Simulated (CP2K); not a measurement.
# NEXAFS of isocyanoethylene from linear-response TDDFT, part 2 of 3

Aim: the absorption lines of gas-phase isocyanoethylene (C K and N K edges), atom by atom, and how they depend on functional, basis and the core-level correction.

CP2K 2026.2; core excitations of isocyanoethylene by linear-response TDDFT with core-valence separation.

So far. Step 2 (Geometry): The optimisation converged. Bond lengths (Å): C1–N2 1.186, N2–C3 1.381, C3–C4 1.338, C–H 1.088 to 1.090.

### 4. GW2X correction, C K edge

Level of this step: core excitations by linear-response TDDFT with core-valence separation, all-electron GAPW, PBEh(45%), GW2X correction of the core level (CP2K).

Changed: GW2X switched on. The orbitals of the earlier run with this functional and basis are copied in, so most of the SCF is skipped.

Contents of run.inp:

```
&GLOBAL
  PROJECT mol
  RUN_TYPE ENERGY
  PRINT_LEVEL LOW
  PREFERRED_DIAG_LIBRARY SCALAPACK
&END GLOBAL
&FORCE_EVAL
  &DFT
    BASIS_SET_FILE_NAME EMSL_BASIS_SETS
    POTENTIAL_FILE_NAME POTENTIAL
    AUTO_BASIS RI_XAS MEDIUM
    CHARGE 0
    &MGRID
      CUTOFF 300
      REL_CUTOFF 50
      NGRIDS 5
    &END MGRID
    &QS
      METHOD GAPW
    &END QS
    &POISSON
      PERIODIC NONE
      PSOLVER WAVELET
    &END POISSON
    &SCF
      SCF_GUESS RESTART
      EPS_SCF 1.0E-07
      MAX_SCF 60
    &END SCF
    &XC
      &XC_FUNCTIONAL
        &HYB_GGA_XC_PBEH
          _BETA 0.45
        &END HYB_GGA_XC_PBEH
      &END XC_FUNCTIONAL
      &HF
        FRACTION 0.45
        &MEMORY
          MAX_MEMORY 4800
        &END MEMORY
      &END HF
    &END XC
    &XAS_TDP
      &DONOR_STATES
        DEFINE_EXCITED BY_INDEX
        ATOM_LIST 1 3 4
        STATE_TYPES 1s 1s 1s
        N_SEARCH 4
        LOCALIZE
      &END DONOR_STATES
      TAMM_DANCOFF T
      N_EXCITED 30
      GRID C 150 200
      &KERNEL
        RI_REGION 3
        &XC_FUNCTIONAL
          &HYB_GGA_XC_PBEH
            _BETA 0.45
          &END HYB_GGA_XC_PBEH
        &END XC_FUNCTIONAL
        &EXACT_EXCHANGE
          FRACTION 0.45
        &END EXACT_EXCHANGE
      &END KERNEL
      &GW2X
      &END GW2X
    &END XAS_TDP
    &LOCALIZE
    &END LOCALIZE
  &END DFT
  &SUBSYS
    &CELL
      ABC 13 13 13
      PERIODIC NONE
    &END CELL
    &TOPOLOGY
      &CENTER_COORDINATES
      &END CENTER_COORDINATES
    &END TOPOLOGY
    &COORD
      C     0.267289   -0.170334    2.503658
      N     0.187877    0.087605    1.348457
      C     0.116097    0.455311    0.018789
      C    -0.217428   -0.394412   -0.960117
      H     0.355419    1.502843   -0.166935
      H    -0.255990   -0.044176   -1.989196
      H    -0.453262   -1.436836   -0.754655
    &END COORD
    &KIND C
      BASIS_SET aug-cc-pVDZ
      POTENTIAL ALL
    &END KIND
    &KIND N
      BASIS_SET aug-cc-pVDZ
      POTENTIAL ALL
    &END KIND
    &KIND H
      BASIS_SET aug-cc-pVDZ
      POTENTIAL ALL
    &END KIND
  &END SUBSYS
&END FORCE_EVAL
```

Launch:

```bash
> OMP_NUM_THREADS=2 cp2k.psmp -i run.inp -o run.out
```

Numbers of over 12 decimals in the logs are rounded to 6 here.

The program printed:

```text
 [... SCF ...]
 Total energy:                                              -170.617808
 [...]
  # Start of calculations for donor state of type 1s for atom   3 of kind C
    The following localized MO(s) have been associated with the donor state(s)
    based on the overlap with the components of a minimal STO basis:
                                             Spin   MO index     overlap(sum)
                                                1          2          0.99340
    The next best overlap for spin 1 is 0.00000 for MO with index    1
    Mulliken population analysis retricted to the associated MO(s) yields:
                                                  Spin  MO index     charge
                                                     1         2      0.993
    - GW2X correction for donor MO with spin  1 and MO index    2:
                             iteration                convergence (eV)
                                     1                       11.216923
                                     2                        1.811544
                                     3                        0.019755
                                     4                        0.000002
      Final GW2X shift for this donor MO (eV):   6.046638
    Calculations done:
    First singlet XAS excitation energy (eV):                288.242176
    Ionization potentials for XPS (GW2X):                    294.256315
  # Start of calculations for donor state of type 1s for atom   4 of kind C
    The following localized MO(s) have been associated with the donor state(s)
    based on the overlap with the components of a minimal STO basis:
                                             Spin   MO index     overlap(sum)
                                                1          4          0.99037
    The next best overlap for spin 1 is 0.00000 for MO with index    1
    Mulliken population analysis retricted to the associated MO(s) yields:
                                                  Spin  MO index     charge
                                                     1         4      0.990
    - GW2X correction for donor MO with spin  1 and MO index    4:
                             iteration                convergence (eV)
[...]
Final GW2X shift for this donor MO (eV):   6.054267
    Calculations done:
    First singlet XAS excitation energy (eV):                286.729076
    Ionization potentials for XPS (GW2X):                    292.904346
  # Computing the RI 3-center Exchange integrals for batch    2(/   2) of 1 atoms of kind: C
  # Start of calculations for donor state of type 1s for atom   1 of kind C
    The following localized MO(s) have been associated with the donor state(s)
    based on the overlap with the components of a minimal STO basis:
                                             Spin   MO index     overlap(sum)
                                                1          3          1.00117
    The next best overlap for spin 1 is 0.00000 for MO with index    1
    Mulliken population analysis retricted to the associated MO(s) yields:
                                                  Spin  MO index     charge
                                                     1         3      1.002
    - GW2X correction for donor MO with spin  1 and MO index    3:
                             iteration                convergence (eV)
[...]
3                        0.019519
                                     4                        0.000002
      Final GW2X shift for this donor MO (eV):   7.207887
    Calculations done:
    First singlet XAS excitation energy (eV):                288.494622
    Ionization potentials for XPS (GW2X):                    294.695247
  !===========================================================================!
  !     End of TDDFPT driven X-rays absorption spectroscopy calculations      !
  !===========================================================================!
 ENERGY| Total FORCE_EVAL ( QS ) energy [hartree]           -169.748446
```

Run time: 20 s. Hardware: 2 threads of Arm Neoverse V2, shared host; peak memory 1.3 GiB; 33 s of CPU time.

The closing ENERGY line (-169.748 Ha) differs from the SCF total energy (-170.618 Ha); it is printed after the GW2X step and isn't used here.

Against PBEh(45%) in aug-cc-pVDZ, the leading lines move by +7.21 eV (C1, to 288.50), +6.04 eV (C3, to 288.24) and +6.05 eV (C4, to 286.73).

| atom | GW2X shift (eV) | core ionisation energy (eV) | leading line (eV) | term value (eV) |
| --- | --- | --- | --- | --- |
| C1 | 7.21 | 294.70 | 288.50 | 6.20 |
| C3 | 6.05 | 294.26 | 288.24 | 6.02 |
| C4 | 6.05 | 292.90 | 286.73 | 6.17 |

### 5. N K edge, PBEh(45%), aug-cc-pVDZ

One atom of each bonding pattern is excited: N2 (bonded to 2 C).

run.inp: that of step 4 with these lines changed.

```diff
@@ -45,4 +45,4 @@
         DEFINE_EXCITED BY_INDEX
-        ATOM_LIST 1 3 4
-        STATE_TYPES 1s 1s 1s
+        ATOM_LIST 2
+        STATE_TYPES 1s
         N_SEARCH 4
@@ -52,3 +52,3 @@
       N_EXCITED 30
-      GRID C 150 200
+      GRID N 150 200
       &KERNEL
@@ -64,4 +64,2 @@
       &END KERNEL
-      &GW2X
-      &END GW2X
     &END XAS_TDP
```

The program printed:

```text
 [... SCF ...]
 Total energy:                                              -170.617808
 [...]
  # Start of calculations for donor state of type 1s for atom   2 of kind N
    The following localized MO(s) have been associated with the donor state(s)
    based on the overlap with the components of a minimal STO basis:
                                             Spin   MO index     overlap(sum)
                                                1          1          0.99375
    The next best overlap for spin 1 is 0.00000 for MO with index    1
    Mulliken population analysis retricted to the associated MO(s) yields:
                                                  Spin  MO index     charge
                                                     1         1      0.994
    Calculations done:
    First singlet XAS excitation energy (eV):                396.803901
  !===========================================================================!
  !     End of TDDFPT driven X-rays absorption spectroscopy calculations      !
  !===========================================================================!
 ENERGY| Total FORCE_EVAL ( QS ) energy [hartree]           -170.617808
```

Run time: 11 s. Hardware: 2 threads; peak memory 1.3 GiB; 18 s of CPU time.

119 basis functions. The leading line of an atom is its first one with 35 % of the strongest within 2.5 eV of its lowest line over the strength cut. The first lines with a strength over 0.0015, states within 0.01 eV together:

| atom | energy (eV) | states | strength, one atom |
| --- | --- | --- | --- |
| N2 (bonded to 2 C) | 396.80 | 1 | 0.0231 |
|  | 397.06 | 1 | 0.0400 |
|  | 399.30 | 1 | 0.0253 |
|  | 401.74 | 2 | 0.0102 |
|  | 402.65 | 1 | 0.0023 |
|  | 402.85 | 1 | 0.0032 |
|  | 403.31 | 1 | 0.0019 |

On this uncorrected scale the thresholds (GW2X ionisation energy less its shift, from the run below) lie at N2 401.9 eV; lines above them are discretised continuum.

Broadened with Gaussians of full width 0.5 eV, alike atoms added (oscillator strength per eV; rows of zeros left out):

| E (eV) | sum |
| --- | --- |
| 396.25 | 0.001 |
| 396.50 | 0.018 |
| 396.75 | 0.067 |
| 397.00 | 0.100 |
| 397.25 | 0.056 |
| 397.50 | 0.009 |
| 398.75 | 0.002 |
| 399.00 | 0.017 |
| 399.25 | 0.046 |
| 399.50 | 0.031 |
| 399.75 | 0.005 |
| 400.00 | 0.001 |
| 400.25 | 0.002 |
| 400.50 | 0.001 |
| 401.00 | 0.001 |
| 401.25 | 0.003 |
| 401.50 | 0.011 |
| 401.75 | 0.019 |
| 402.00 | 0.009 |
| 402.25 | 0.002 |
| 402.50 | 0.005 |
| 402.75 | 0.010 |
| 403.00 | 0.007 |
| 403.25 | 0.005 |
| 403.50 | 0.005 |
| 403.75 | 0.008 |
| 404.00 | 0.007 |
| 404.25 | 0.004 |
| 404.50 | 0.009 |
| 404.75 | 0.011 |
| 405.00 | 0.011 |
| 405.25 | 0.013 |
| 405.50 | 0.005 |
| 405.75 | 0.002 |
| 406.00 | 0.002 |
| 406.25 | 0.001 |
| 407.75 | 0.002 |
| 408.00 | 0.009 |
| 408.25 | 0.011 |
| 408.50 | 0.004 |
| 408.75 | 0.001 |
| 409.00 | 0.001 |

### 6. GW2X correction, N K edge

Changed: GW2X switched on. The orbitals of the earlier run with this functional and basis are copied in, so most of the SCF is skipped.

run.inp: that of step 5 with these lines changed.

```diff
@@ -64,2 +64,4 @@
       &END KERNEL
+      &GW2X
+      &END GW2X
     &END XAS_TDP
```

The program printed:

```text
 [... SCF ...]
 Total energy:                                              -170.617808
 [...]
  # Start of calculations for donor state of type 1s for atom   2 of kind N
    The following localized MO(s) have been associated with the donor state(s)
    based on the overlap with the components of a minimal STO basis:
                                             Spin   MO index     overlap(sum)
                                                1          1          0.99375
[...]
4                        0.000025
      Final GW2X shift for this donor MO (eV):   5.120725
    Calculations done:
    First singlet XAS excitation energy (eV):                401.924626
    Ionization potentials for XPS (GW2X):                    406.986765
  !===========================================================================!
  !     End of TDDFPT driven X-rays absorption spectroscopy calculations      !
  !===========================================================================!
 ENERGY| Total FORCE_EVAL ( QS ) energy [hartree]           -169.748446
```

It took 12 s on 2 threads; peak memory 1.3 GiB; 20 s of CPU time.

The closing ENERGY line (-169.748 Ha) differs from the SCF total energy (-170.618 Ha); it is printed after the GW2X step and isn't used here.

Against PBEh(45%) in aug-cc-pVDZ, the leading line moves by +5.13 eV, to 401.93 eV.

| atom | GW2X shift (eV) | core ionisation energy (eV) | leading line (eV) | term value (eV) |
| --- | --- | --- | --- | --- |
| N2 | 5.12 | 406.99 | 401.93 | 5.06 |

### 7. Another functional, C K edge

Changed: functional from PBEh(45%) to PBE0.

Contents of run.inp:

```
&GLOBAL
  PROJECT mol
  RUN_TYPE ENERGY
  PRINT_LEVEL LOW
  PREFERRED_DIAG_LIBRARY SCALAPACK
&END GLOBAL
&FORCE_EVAL
  &DFT
    BASIS_SET_FILE_NAME EMSL_BASIS_SETS
    POTENTIAL_FILE_NAME POTENTIAL
    AUTO_BASIS RI_XAS MEDIUM
    CHARGE 0
    &MGRID
      CUTOFF 300
      REL_CUTOFF 50
      NGRIDS 5
    &END MGRID
    &QS
      METHOD GAPW
    &END QS
    &POISSON
      PERIODIC NONE
      PSOLVER WAVELET
    &END POISSON
    &SCF
      SCF_GUESS ATOMIC
      EPS_SCF 1.0E-07
      MAX_SCF 60
    &END SCF
    &XC
      &XC_FUNCTIONAL
        &HYB_GGA_XC_PBEH
        &END HYB_GGA_XC_PBEH
      &END XC_FUNCTIONAL
      &HF
        FRACTION 0.25
        &MEMORY
          MAX_MEMORY 4800
        &END MEMORY
      &END HF
    &END XC
    &XAS_TDP
      &DONOR_STATES
        DEFINE_EXCITED BY_INDEX
        ATOM_LIST 1 3 4
        STATE_TYPES 1s 1s 1s
        N_SEARCH 4
        LOCALIZE
      &END DONOR_STATES
      TAMM_DANCOFF T
      N_EXCITED 30
      GRID C 150 200
      &KERNEL
        RI_REGION 3
        &XC_FUNCTIONAL
          &HYB_GGA_XC_PBEH
          &END HYB_GGA_XC_PBEH
        &END XC_FUNCTIONAL
        &EXACT_EXCHANGE
          FRACTION 0.25
        &END EXACT_EXCHANGE
      &END KERNEL
    &END XAS_TDP
    &LOCALIZE
    &END LOCALIZE
  &END DFT
  &SUBSYS
    &CELL
      ABC 13 13 13
      PERIODIC NONE
    &END CELL
    &TOPOLOGY
      &CENTER_COORDINATES
      &END CENTER_COORDINATES
    &END TOPOLOGY
    &COORD
      C     0.267289   -0.170334    2.503658
      N     0.187877    0.087605    1.348457
      C     0.116097    0.455311    0.018789
      C    -0.217428   -0.394412   -0.960117
      H     0.355419    1.502843   -0.166935
      H    -0.255990   -0.044176   -1.989196
      H    -0.453262   -1.436836   -0.754655
    &END COORD
    &KIND C
      BASIS_SET aug-cc-pVDZ
      POTENTIAL ALL
    &END KIND
    &KIND N
      BASIS_SET aug-cc-pVDZ
      POTENTIAL ALL
    &END KIND
    &KIND H
      BASIS_SET aug-cc-pVDZ
      POTENTIAL ALL
    &END KIND
  &END SUBSYS
&END FORCE_EVAL
```

The program printed:

```text
 [... SCF ...]
 Total energy:                                              -170.608161
 [...]
  # Start of calculations for donor state of type 1s for atom   3 of kind C
    The following localized MO(s) have been associated with the donor state(s)
    based on the overlap with the components of a minimal STO basis:
                                             Spin   MO index     overlap(sum)
                                                1          2          0.99192
[...]
Mulliken population analysis retricted to the associated MO(s) yields:
                                                  Spin  MO index     charge
                                                     1         3      1.001
    Calculations done:
    First singlet XAS excitation energy (eV):                275.942572
  !===========================================================================!
  !     End of TDDFPT driven X-rays absorption spectroscopy calculations      !
  !===========================================================================!
 ENERGY| Total FORCE_EVAL ( QS ) energy [hartree]           -170.608161
```

Elapsed: 50 s, on 2 threads; peak memory 1.3 GiB.

Against PBEh(45%) in aug-cc-pVDZ, the leading lines move by -5.35 eV (C1, to 275.94), -5.57 eV (C3, to 276.63) and -5.49 eV (C4, to 275.19); the strength of C1's goes from 0.0651 to 0.0459. The next line of C1 over the strength cut lies 0.78 eV higher, against 0.44.

### 8. Another functional, N K edge

Changed: functional from PBEh(45%) to BHandHLYP.

run.inp: that of step 5 with these lines changed.

```diff
@@ -25,3 +25,3 @@
     &SCF
-      SCF_GUESS RESTART
+      SCF_GUESS ATOMIC
       EPS_SCF 1.0E-07
@@ -31,8 +31,7 @@
       &XC_FUNCTIONAL
-        &HYB_GGA_XC_PBEH
-          _BETA 0.45
-        &END HYB_GGA_XC_PBEH
+        &HYB_GGA_XC_BHANDHLYP
+        &END HYB_GGA_XC_BHANDHLYP
       &END XC_FUNCTIONAL
       &HF
-        FRACTION 0.45
+        FRACTION 0.5
         &MEMORY
@@ -56,8 +55,7 @@
         &XC_FUNCTIONAL
-          &HYB_GGA_XC_PBEH
-            _BETA 0.45
-          &END HYB_GGA_XC_PBEH
+          &HYB_GGA_XC_BHANDHLYP
+          &END HYB_GGA_XC_BHANDHLYP
         &END XC_FUNCTIONAL
         &EXACT_EXCHANGE
-          FRACTION 0.45
+          FRACTION 0.5
         &END EXACT_EXCHANGE
```

The program printed:

```text
 [... SCF ...]
 Total energy:                                              -170.712777
 [...]
  # Start of calculations for donor state of type 1s for atom   2 of kind N
    The following localized MO(s) have been associated with the donor state(s)
    based on the overlap with the components of a minimal STO basis:
                                             Spin   MO index     overlap(sum)
                                                1          1          0.99376
    The next best overlap for spin 1 is 0.00000 for MO with index    1
    Mulliken population analysis retricted to the associated MO(s) yields:
                                                  Spin  MO index     charge
                                                     1         1      0.994
    Calculations done:
    First singlet XAS excitation energy (eV):                399.151146
  !===========================================================================!
  !     End of TDDFPT driven X-rays absorption spectroscopy calculations      !
  !===========================================================================!
 ENERGY| Total FORCE_EVAL ( QS ) energy [hartree]           -170.712777
```

Elapsed: 44 s, on 2 threads; peak memory 1.3 GiB.

Against PBEh(45%) in aug-cc-pVDZ, the leading line moves by +2.35 eV, to 399.15 eV; the strength of N2's goes from 0.0231 to 0.0283. The next line of N2 over the strength cut lies 0.14 eV higher, against 0.26.

(Part 2 of 3 ends here.)

[Banner, clock and machine lines of the logs are left out without a mark of their own.]

[Logs are printed without paths, hosts, clocks, repeated set-up lines and the standing remarks that a program may print on its own settings, such as how far it seeks lower states.]

[Hosts, paths, dates, database ids (printed as entryN), source tags and the programs' standing remarks are cut or masked in the printed files.]
